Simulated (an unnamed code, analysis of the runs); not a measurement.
# Scatterers in a Rh chain started as a strip of triangles, part 4 of 4

Aim: how strongly do single defects scatter electrons in this chain?

unnamed code; DFT PBE, plane waves, PAW; relaxation of a chain's period (the session's first sound run).

So far, conductance of the junction (G₀): step 5 (transmission between the leads, 18 atoms, defect one Rh …) 3.40.

**7. Transmission, 20 atoms, defect abrupt collinear domain wall**

This step: DFT PBE, plane waves, PAW; transmission of a junction in a chain (unnamed code).

System of this step: Rh chain started as a strip of triangles, abrupt collinear domain wall. The cell holds 20 atoms: 20 Rh. Cell: a = 9.000 Å, b = 7.500 Å, c = 25.509 Å, α = 90.0°, β = 90.0°, γ = 90.0°. Vacuum lies along a and b. The structure's axis is c.

The transmission is computed for this geometry in the same way.

Contents of input.yaml:

```yaml
crystal:
  lattice:
    - [9.0, 0.0, 0.0]
    - [0.0, 7.5, 0.0]
    - [0.0, 0.0, 25.5085098787]
  atoms:
    - { symbol: Rh, position: [0.3815829, 0.5, 0.0], spin: 1.17 }
    - { symbol: Rh, position: [0.6184171, 0.5, 0.05], spin: 1.17 }
    - { symbol: Rh, position: [0.3815829, 0.5, 0.1], spin: 1.17 }
    - { symbol: Rh, position: [0.6184171, 0.5, 0.15], spin: 1.17 }
    - { symbol: Rh, position: [0.3815829, 0.5, 0.2], spin: 1.17 }
    - { symbol: Rh, position: [0.6184171, 0.5, 0.25], spin: 1.17 }
    - { symbol: Rh, position: [0.3815829, 0.5, 0.3], spin: 1.17 }
    - { symbol: Rh, position: [0.6184171, 0.5, 0.35], spin: 1.17 }
    - { symbol: Rh, position: [0.3815829, 0.5, 0.4], spin: 1.17 }
    - { symbol: Rh, position: [0.6184171, 0.5, 0.45], spin: 1.17 }
    - { symbol: Rh, position: [0.3815829, 0.5, 0.5], spin: -1.17 }
    - { symbol: Rh, position: [0.6184171, 0.5, 0.55], spin: -1.17 }
    - { symbol: Rh, position: [0.3815829, 0.5, 0.6], spin: -1.17 }
    - { symbol: Rh, position: [0.6184171, 0.5, 0.65], spin: -1.17 }
    - { symbol: Rh, position: [0.3815829, 0.5, 0.7], spin: -1.17 }
    - { symbol: Rh, position: [0.6184171, 0.5, 0.75], spin: -1.17 }
    - { symbol: Rh, position: [0.3815829, 0.5, 0.8], spin: -1.17 }
    - { symbol: Rh, position: [0.6184171, 0.5, 0.85], spin: -1.17 }
    - { symbol: Rh, position: [0.3815829, 0.5, 0.9], spin: -1.17 }
    - { symbol: Rh, position: [0.6184171, 0.5, 0.95], spin: -1.17 }
magnetization:
  spin_polarized: true
kpoints:
  mp_grid: { grid: [1, 1, 5] }
scf:
  occupations: { method: fermi_dirac, width: 0.05 }
hamiltonian:
  xc: pbe
output:
  transmission:
    e_range: [-2, 2]
    de: 0.035
    kmesh: [1, 1]
    reduced_basis: true
    leads: [[2, 4], [12, 14]]
  write_potential: true
  write_density: true
  volumetric_format: npy
```

Run with:

```console
> dft run input.yaml --threads 4 --pin off --max-ram 8192MiB --backend cpu --events-out ev --progress --plain --runs-dir out
```

Numbers of over 12 decimals in the logs are rounded to 6 here.

Log:

```text
[...]
Crystal: 20 atoms, lattice volume = 1721.824 Å³
Basis set: ecut = 420 eV, 33687 PW (Γ)
Bands: 219, of which v1, the nominal top of the filled ones, is band 170 counted from 1 (169 counted from 0)
Symmetry: 4 space group operations
[...]
k-points: 3 of 5
[...]
Starting moments: Σ|m| = 23.4 μB on 20 of 20 sites
Starting magnetic order: antiferromagnet; a translation exchanges its spin sublattices: spin-degenerate at every k-point
[...]
SCF iter   1: F=—  HF=-128014.107299 eV  |F-HF|=—  |Δ(HF+E_count)|=         —  Δρ=1.67e-2 (↑1.67e-2 ↓1.67e-2)  dr2=2.45e1  dr2_m=8.83e-1  M=0.000 μB ∫|m|=22.715 μB  β_m=0.30  ethr=3.10e-3  ⟨swp⟩=6.7  Hψ=2476  notcnv=0  defer=29
[...]
SCF iter  14: F=-128007.168933 eV  HF=-128007.168933 eV  |F-HF|=2.73e-8  |Δ(HF+E_count)|=   2.21e-7  Δρ=7.48e-7 (↑7.48e-7 ↓7.48e-7)  dr2=3.59e-8  dr2_m=2.77e-9  M=0.000 μB ∫|m|=23.570 μB  ethr=7.37e-12  ⟨swp⟩=11.0  Hψ=2703  notcnv=0
SCF 1 converged in 14 iterations: F = -128007.168933 eV  dr2 = 3.59e-8
[...]
transmission: 42 of 252 steps passed
transmission: 63 of 252 steps passed
[...]
transmission: 252 of 252 steps passed
[...]
SCF converged after 14 iterations
Magnetization: 0.0000 μB (170.0000 up, 170.0000 down)
Absolute magnetization: 23.5704 μB (∫|ρ↑−ρ↓|, with the PAW one-centre terms)
[...]
Per-site moments (μB) at R_I (Å): [(0.569252, 1.024632), (0.990231, 1.024632), (1.137321, 1.024632), (1.123921, 1.024632), (1.098807, 1.024632), (1.098807, 1.024632), (1.123921, 1.024632), (1.137321, 1.024632), (0.990231, 1.024632), (0.569252, 1.024632), (-0.569252, 1.024632), (-0.990231, 1.024632), (-1.137321, 1.024632), (-1.123921, 1.024632), (-1.098807, 1.024632), (-1.098807, 1.024632), (-1.123921, 1.024632), (-1.137321, 1.024632), (-0.990231, 1.024632), (-0.569252, 1.024632)]
Free energy (F): -128007.168933 eV
[...]
Internal energy: -128006.715671 eV  (E = F + TS)
E sigma→0 (E₀):  -128006.942302 eV
Entropy (-TS):   -0.453262 eV (-22.663 meV/atom)
Fermi energy:    -0.344030 eV
[...]
--- Band table (eV; the first three rows and the last of 6) ---
  k-point 0 ↑: bands = [... 166 lower, -0.4915, -0.4408, -0.3909, -0.3756, -0.3619, -0.2978, -0.2875, -0.2671, ... 45 higher]
  k-point 1 ↑: bands = [... 166 lower, -0.4928, -0.4503, -0.4107, -0.3739, -0.3024, -0.2882, -0.2605, -0.1925, ... 45 higher]
  k-point 2 ↑: bands = [... 166 lower, -0.4928, -0.4255, -0.3711, -0.3451, -0.3042, -0.2842, -0.2601, -0.2268, ... 45 higher]
  k-point 2 ↓: bands = [... 166 lower, -0.4928, -0.4255, -0.3711, -0.3451, -0.3042, -0.2842, -0.2601, -0.2268, ... 45 higher]
--- Transmission ---
  basis      : 595 plane waves across, 21 finite elements along
  points     : 1, standing for a mesh of 1 x 1
[...]
filled         : 14.8 meV over the level at which it is neutral
    channels       : 3.000000e0 up, 6.000000e0 down
[...]
filled         : 14.8 meV over the level at which it is neutral
    channels       : 6.000000e0 up, 3.000000e0 down
[...]
junction   : crystal 0 to crystal 1, 5.74 to 15.94 Å
    transmission   : 2.026117e0 up, 1.990196e0 down
[...]
conductance    : 2.3464e14 S/m² at 300 K (2.3530e14 on every other energy)
[...]
resistance     : 1.7612e-3 Ω µm² beyond half of each lead's own
```

Wall time 3.1 min (4 threads of Intel Xeon 6975P-C (Granite Rapids), shared host); peak memory 5.6 GiB.

Numbers from this step:

```
energy at zero smearing                                       : -128006.9423 eV
absolute moment                                               : 23.57 μB
transmission at the energy nearest the Fermi level, spin up   : 2.026
transmission at the energy nearest the Fermi level, spin down : 1.990
channels at the energy nearest the Fermi level, spin up       : 3
step of the lead's Hamiltonian                                : 48.1 meV
conductance of the junction                                   : 2.044 G₀
```

The transmission by energy, zero at the Fermi level:

```csv
energy (eV),spin up,spin down
-2.000,2.68,2.67
-1.860,3.72,3.71
-1.790,3.57,3.56
-1.615,2.99,2.99
-1.405,3.00,3.00
-1.335,3.78,3.76
-1.195,4.29,4.27
-1.160,4.35,4.32
-0.985,3.19,3.19
-0.810,3.21,3.20
-0.635,3.72,3.73
-0.600,3.70,3.78
-0.390,3.02,3.01
-0.215,2.94,2.92
-0.005,2.03,1.99
0.205,1.95,1.95
0.415,1.93,1.93
0.590,1.84,1.83
0.800,1.85,1.86
1.010,1.95,1.95
1.185,1.97,1.97
1.395,1.99,1.99
1.605,1.99,1.99
1.815,2.00,2.00
```

The open channels of the lead by energy, zero at the Fermi level:

```
energy (eV)  spin up  spin down
     -2.000        4          3
     -1.790        5          4
     -1.615        6          4
     -1.405        6          4
     -1.195        7          5
     -0.985        6          4
     -0.810        6          4
     -0.600        6          6
     -0.390        5          6
     -0.215        5          7
     -0.005        3          6
      0.205        3          6
      0.415        3          6
      0.590        3          5
      0.800        2          4
      1.010        2          3
      1.185        2          3
      1.395        2          3
      1.605        2          2
      1.815        2          2
```

Site moment by atom:

```
atom  site moment (μB)
 Rh1              0.57
 Rh2              0.99
 Rh3              1.14
 Rh4              1.12
 Rh5              1.10
 Rh6              1.10
 Rh7              1.12
 Rh8              1.14
 Rh9              0.99
Rh10              0.57
Rh11             -0.57
Rh12             -0.99
Rh13             -1.14
Rh14             -1.12
Rh15             -1.10
Rh16             -1.10
Rh17             -1.12
Rh18             -1.14
Rh19             -0.99
Rh20             -0.57
```

The conductance is 2.04 G₀, with 3 spin-up and 6 spin-down channels open in the lead. The lead's Hamiltonian steps by 48.1 meV, which the program calls too much for a lead. The largest term of the program's error estimate is 23 %.

**8. Landauer integrals, 20 atoms**

This step: Landauer integrals over the computed T(E), interpolated linearly between its energies (analysis of the runs above).

This step gave:

* conductance at 300 K, interpolated from T(E): 2.059 G₀
* thermopower at 300 K: 17.80 μV/K
* Lorenz number over L0: 1.040
* spin polarisation of the transmission: 0.8104 %

T(E) held rigid; rough near sharp steps of T(E). The conductance at 300 K by shift of the leads' level:

shift of the leads' level (eV), conductance at 300 K (G₀) and a bar from the least value:
```
    -1.65       2.99 ###############
    -1.55       2.99 ###############
    -1.40       3.09 #################
    -1.30       3.50 ######################
    -1.20       4.09 ##############################
    -1.10       3.73 #########################
    -0.95       3.06 ################
    -0.85       2.91 ##############
    -0.75       2.80 #############
    -0.65       3.41 #####################
    -0.50       3.39 #####################
    -0.40       3.05 ################
    -0.30       3.02 ################
    -0.15       2.75 ############
    -0.05       2.35 #######
     0.05       1.86 
     0.15       1.90 #
     0.30       1.95 #
     0.40       1.93 #
     0.50       1.90 #
     0.65       1.86 
     0.75       1.92 #
     0.85       1.89 #
     0.95       1.94 #
     1.10       1.96 #
     1.20       1.97 ##
     1.30       1.98 ##
     1.40       1.99 ##
     1.55       1.99 ##
     1.65       1.99 ##
```

T(E) held rigid; rough near sharp steps of T(E). The thermopower at 300 K by shift of the leads' level:

```
shift of the leads' level (eV)  thermopower at 300 K (μV/K)
                         -1.65                        0.602
                         -1.55                       -0.118
                         -1.45                        -2.05
                         -1.40                        -6.71
                         -1.30                        -10.6
                         -1.20                        -4.57
                         -1.10                         13.5
                         -1.05                         11.0
                         -0.95                         8.84
                         -0.85                        -5.48
                         -0.75                         3.49
                         -0.65                        -15.3
                         -0.60                        -3.35
                         -0.50                         10.1
                         -0.40                         2.46
                         -0.30                         1.73
                         -0.20                         5.50
                         -0.15                         8.09
                         -0.05                         16.1
                          0.05                         8.76
                          0.15                        -4.23
                          0.20                        -1.72
                          0.30                        0.458
                          0.40                        0.798
                          0.50                         1.95
                          0.60                        0.775
                          0.65                        -4.86
                          0.75                         3.53
                          0.85                        -1.53
                          0.95                        -1.14
                          1.05                       -0.621
                          1.10                       -0.480
                          1.20                       -0.306
                          1.30                       -0.210
                          1.40                       -0.151
                          1.45                       -0.129
                          1.55                      -0.0962
                          1.65                      -0.0720
```

The two levels move by half the bias each and T(E) is held rigid. Table of current from the zero-bias T(E) by bias:

```csv
bias (V),current from the zero-bias T(E) (μA)
0.000,0
0.100,16.1
0.200,32.8
0.300,50.3
0.400,68.7
0.500,87.6
0.600,107
0.700,126
0.800,145
0.900,165
1.000,185
1.100,206
1.200,227
1.300,248
1.400,267
1.500,286
1.600,304
1.700,323
1.800,342
1.900,360
2.000,380
```

The thermopower is 17.8 μV/K. The Lorenz ratio is 1.04, where the Wiedemann-Franz law gives 1. Moving the level by up to 0.1 eV either way gives -1.7 to 18 μV/K.

**9. A varied input: hamiltonian.xc = "rpbe"**

This step: DFT RPBE, plane waves, PAW; transmission of a junction in a chain; changed: hamiltonian.xc = "rpbe" (unnamed code).

System of this step: Rh chain started as a strip of triangles, one Rh replaced by Pt. The cell holds 18 atoms: 17 Rh and 1 Pt. Cell: a = 9.000 Å, b = 7.500 Å, c = 22.958 Å, α = 90.0°, β = 90.0°, γ = 90.0°. Regions: held atoms, 12 atoms (12 Rh); free atoms, 6 atoms (5 Rh and 1 Pt). Vacuum lies along a and b. The structure's axis is c.

The atoms of the transmission run (one Rh replaced by Pt) are kept and the input is varied, to see whether the result depends on it.

Contents of input.yaml:

```yaml
crystal:
  lattice:
    - [9.0, 0.0, 0.0]
    - [0.0, 7.5, 0.0]
    - [0.0, 0.0, 22.9576588908]
  atoms:
    - { symbol: Rh, position: [0.3815829, 0.5, -1.0e-10], spin: 1.17 }
    - { symbol: Rh, position: [0.6184171, 0.5, 0.0555555559], spin: 1.17 }
    - { symbol: Rh, position: [0.3815829, 0.5, 0.1111111109], spin: 1.17 }
    - { symbol: Rh, position: [0.6184171, 0.5, 0.1666666669], spin: 1.17 }
    - { symbol: Rh, position: [0.3815829, 0.5, 0.2222222219], spin: 1.17 }
    - { symbol: Rh, position: [0.6184171, 0.5, 0.2777777779], spin: 1.17 }
    - { symbol: Rh, position: [0.377081655, 0.5, 0.3322018589], spin: 1.14 }
    - { symbol: Rh, position: [0.6117790563, 0.5, 0.3885534843], spin: 1.15 }
    - { symbol: Pt, position: [0.3673541453, 0.5, 0.4442458644], spin: 0.51 }
    - { symbol: Rh, position: [0.6110147538, 0.5, 0.5001616791], spin: 1.15 }
    - { symbol: Rh, position: [0.3757357332, 0.5, 0.5563721298], spin: 1.13 }
    - { symbol: Rh, position: [0.6166189961, 0.5, 0.6107186492], spin: 1.18 }
    - { symbol: Rh, position: [0.3815829, 0.5, 0.6666666669], spin: 1.17 }
    - { symbol: Rh, position: [0.6184171, 0.5, 0.7222222219], spin: 1.17 }
    - { symbol: Rh, position: [0.3815829, 0.5, 0.7777777779], spin: 1.17 }
    - { symbol: Rh, position: [0.6184171, 0.5, 0.8333333329], spin: 1.17 }
    - { symbol: Rh, position: [0.3815829, 0.5, 0.8888888889], spin: 1.17 }
    - { symbol: Rh, position: [0.6184171, 0.5, 0.9444444444], spin: 1.17 }
magnetization:
  spin_polarized: true
kpoints:
  mp_grid: { grid: [1, 1, 6] }
scf:
  occupations: { method: fermi_dirac, width: 0.05 }
hamiltonian:
  xc: rpbe
output:
  transmission:
    e_range: [-2, 2]
    de: 0.035
    kmesh: [1, 1]
    reduced_basis: true
    leads: [[16, 0]]
  dos: { projected: true, e_range: [-4, 3] }
  write_potential: true
  write_density: true
  volumetric_format: npy
```

Log:

```text
[...]
Crystal: 18 atoms, lattice volume = 1549.642 Å³
Basis set: ecut = 420 eV, 30299 PW (Γ)
Bands: 197, of which v1, the nominal top of the filled ones, is band 154 counted from 1 (153 counted from 0)
Symmetry: 2 space group operations
[...]
k-points: 4 of 6 (time reversal used)
[...]
Starting moments: Σ|m| = 20.3 μB on 18 of 18 sites
[...]
SCF iter   1: F=—  HF=-121478.860523 eV  |F-HF|=—  |Δ(HF+E_count)|=         —  Δρ=1.75e-2 (↑1.28e-2 ↓1.75e-2)  dr2=2.05e1  dr2_m=6.71e-1  M=22.822 μB ∫|m|=22.848 μB  β_m=0.30  ethr=3.10e-3  ⟨swp⟩=6.6  Hψ=5759  notcnv=0  defer=73
[...]
SCF iter  15: F=-121473.596977 eV  HF=-121473.596977 eV  |F-HF|=6.03e-8  |Δ(HF+E_count)|=   4.27e-8  Δρ=1.59e-6 (↑6.19e-7 ↓1.59e-6)  dr2=7.64e-8  dr2_m=8.64e-9  M=24.366 μB ∫|m|=24.634 μB  ethr=1.60e-11  ⟨swp⟩=11.5  Hψ=6390  notcnv=0
SCF 1 converged in 15 iterations: F = -121473.596977 eV  dr2 = 7.64e-8
[...]
transmission: 60 of 360 steps passed
transmission: 90 of 360 steps passed
[...]
transmission: 360 of 360 steps passed
[...]
SCF converged after 15 iterations
Magnetization: 24.3656 μB (165.6828 up, 141.3172 down)
Absolute magnetization: 24.6346 μB (∫|ρ↑−ρ↓|, with the PAW one-centre terms)
[...]
Per-site moments (μB) at R_I (Å): [(1.181259, 1.024632), (1.180373, 1.024632), (1.169470, 1.024632), (1.155566, 1.024632), (1.194240, 1.024632), (1.194997, 1.024632), (1.148407, 1.021750), (1.159201, 1.021750), (0.522806, 1.048179), (1.161361, 1.022895), (1.143293, 1.022895), (1.192844, 1.020833), (1.191455, 1.020833), (1.152901, 1.024632), (1.171284, 1.024632), (1.181852, 1.024632), (1.181948, 1.024632), (1.183517, 1.024632)]
Free energy (F): -121473.596977 eV
[...]
Internal energy: -121473.239078 eV  (E = F + TS)
E sigma→0 (E₀):  -121473.418027 eV
Entropy (-TS):   -0.357899 eV (-19.883 meV/atom)
Fermi energy:    -0.181762 eV
[...]
--- Band table (eV; the first three rows and the last of 8) ---
  k-point 0 ↑: bands = [... 150 lower, -0.8551, -0.8379, -0.7976, -0.7934, -0.7723, -0.7678, -0.7280, -0.7075, ... 39 higher]
  k-point 1 ↑: bands = [... 150 lower, -0.8589, -0.8511, -0.8352, -0.7847, -0.7824, -0.7535, -0.7341, -0.6814, ... 39 higher]
  k-point 2 ↑: bands = [... 150 lower, -0.8746, -0.8681, -0.8449, -0.8308, -0.7944, -0.7668, -0.7353, -0.6915, ... 39 higher]
  k-point 3 ↓: bands = [... 150 lower, 0.0123, 0.0370, 0.1311, 0.1498, 0.1699, 0.1893, 0.2406, 0.2495, ... 39 higher]
--- Transmission ---
  basis      : 595 plane waves across, 30 finite elements along
  points     : 1, standing for a mesh of 1 x 1
[...]
filled         : 1.6 meV under the level at which it is neutral
    channels       : 2.000000e0 up, 6.000000e0 down
[...]
junction   : crystal 0 to crystal 0, -0.64 to 19.77 Å
    transmission   : 1.965014e0 up, 4.526181e0 down
[...]
conductance    : 3.7825e14 S/m² at 300 K (3.7538e14 on every other energy)
[...]
resistance     : 2.1895e-4 Ω µm² beyond half of each lead's own
```

Run time: 3.3 min. Hardware: 4 threads; peak memory 6.3 GiB.

Numbers from this step:

| Property | Result |
| --- | --- |
| energy at zero smearing | -121473.4180 eV |
| total moment | 24.37 μB |
| absolute moment | 24.63 μB |
| transmission at the energy nearest the Fermi level, spin up | 1.965 |
| transmission at the energy nearest the Fermi level, spin down | 4.526 |
| channels at the energy nearest the Fermi level, spin up | 2 |
| step of the lead's Hamiltonian | 5.1 meV |
| conductance of the junction | 3.295 G₀ |

Transmission against energy, zero at the Fermi level:

| energy (eV) | spin up | spin down |
| --- | --- | --- |
| -2.000 | 3.74 | 2.62 |
| -1.895 | 4.85 | 3.53 |
| -1.790 | 3.82 | 3.55 |
| -1.615 | 5.75 | 3.87 |
| -1.405 | 5.80 | 3.89 |
| -1.230 | 6.59 | 4.25 |
| -1.195 | 6.46 | 4.32 |
| -0.985 | 5.66 | 3.51 |
| -0.810 | 3.75 | 3.46 |
| -0.670 | 5.26 | 3.67 |
| -0.600 | 5.63 | 4.64 |
| -0.565 | 5.73 | 4.71 |
| -0.390 | 4.79 | 4.35 |
| -0.215 | 4.60 | 5.33 |
| -0.005 | 1.97 | 4.53 |
| 0.205 | 2.80 | 4.90 |
| 0.415 | 2.88 | 4.68 |
| 0.485 | 2.89 | 5.25 |
| 0.590 | 2.90 | 4.36 |
| 0.625 | 2.90 | 4.27 |
| 0.800 | 1.92 | 3.71 |
| 1.010 | 1.93 | 3.78 |
| 1.185 | 1.94 | 2.88 |
| 1.395 | 1.94 | 2.86 |
| 1.605 | 1.95 | 1.93 |
| 1.815 | 1.95 | 1.94 |

Open channels of the lead against energy, zero at the Fermi level:

| energy (eV) | spin up | spin down |
| --- | --- | --- |
| -2.000 | 4 | 3 |
| -1.790 | 4 | 4 |
| -1.615 | 6 | 4 |
| -1.405 | 6 | 4 |
| -1.195 | 7 | 5 |
| -0.985 | 6 | 4 |
| -0.810 | 4 | 4 |
| -0.600 | 6 | 6 |
| -0.390 | 5 | 6 |
| -0.215 | 5 | 7 |
| -0.005 | 2 | 6 |
| 0.205 | 3 | 6 |
| 0.415 | 3 | 6 |
| 0.590 | 3 | 5 |
| 0.800 | 2 | 4 |
| 1.010 | 2 | 4 |
| 1.185 | 2 | 3 |
| 1.395 | 2 | 3 |
| 1.605 | 2 | 2 |
| 1.815 | 2 | 2 |

Site moment by atom:

```
atom  site moment (μB)
 Rh1              1.18
 Rh2              1.18
 Rh3              1.17
 Rh4              1.16
 Rh5              1.19
 Rh6              1.19
 Rh7              1.15
 Rh8              1.16
 Pt9              0.52
Rh10              1.16
Rh11              1.14
Rh12              1.19
Rh13              1.19
Rh14              1.15
Rh15              1.17
Rh16              1.18
Rh17              1.18
Rh18              1.18
```

It took 3.3 min against 3.4 min for the run it varies, and the conductance is 3.30 G₀ against 3.40 G₀.

The two runs compared:

```csv
quantity,this run,the run it varies,difference
total moment (μB),24.366,24.108,0.257
absolute moment (μB),24.635,24.318,0.317
"transmission at the energy nearest the Fermi level, spin up",1.9650,1.9673,-0.00226
"transmission at the energy nearest the Fermi level, spin down",4.5262,4.5624,-0.0362
conductance of the junction (G₀),3.2952,3.4047,-0.109
```

**10. Outcome**

```json
{"conductance of the perfect wire": "4.22 G₀", "conductance, one Rh replaced by Pt": "3.40 G₀ (one error term of 760 %, so a rough value at best)", "thermopower, one Rh replaced by Pt": "13.8 μV/K (rough, as the conductance is)", "spin polarisation of T at the Fermi level, one Rh replaced by Pt": "-39.6 %", "conductance, abrupt collinear domain wall": "2.04 G₀", "thermopower, abrupt collinear domain wall": "17.8 μV/K"}
```

The lowest conductance comes with abrupt collinear domain wall (2.04 G₀) and the highest with one Rh replaced by Pt (3.40 G₀); the error terms are large enough to blur that order. With one Rh replaced by Pt, 82 % of the conductance of that run's own lead (4.16 G₀) is left. With abrupt collinear domain wall, 50 % of the conductance of that run's own lead (4.11 G₀) is left. Transport is coherent and elastic here: the atoms are frozen, so scattering by vibrations plays no part. Spin-orbit coupling is left out, which matters for the bands of heavy atoms. No search over magnetic orders was made; another may lie lower. In 1 run the program finds the step of the lead's Hamiltonian too large, so longer leads may change the transmission. One term of the program's error estimate for a conductance, of a junction or of the perfect wire, reaches 760 % in this session.

[Logs are printed without paths, hosts, clocks, repeated set-up lines and the standing remarks that a program may print on its own settings, such as how far it seeks lower states.]

[Hosts, paths, dates, database ids (printed as entryN), source tags and the programs' standing remarks are cut or masked in the printed files.]
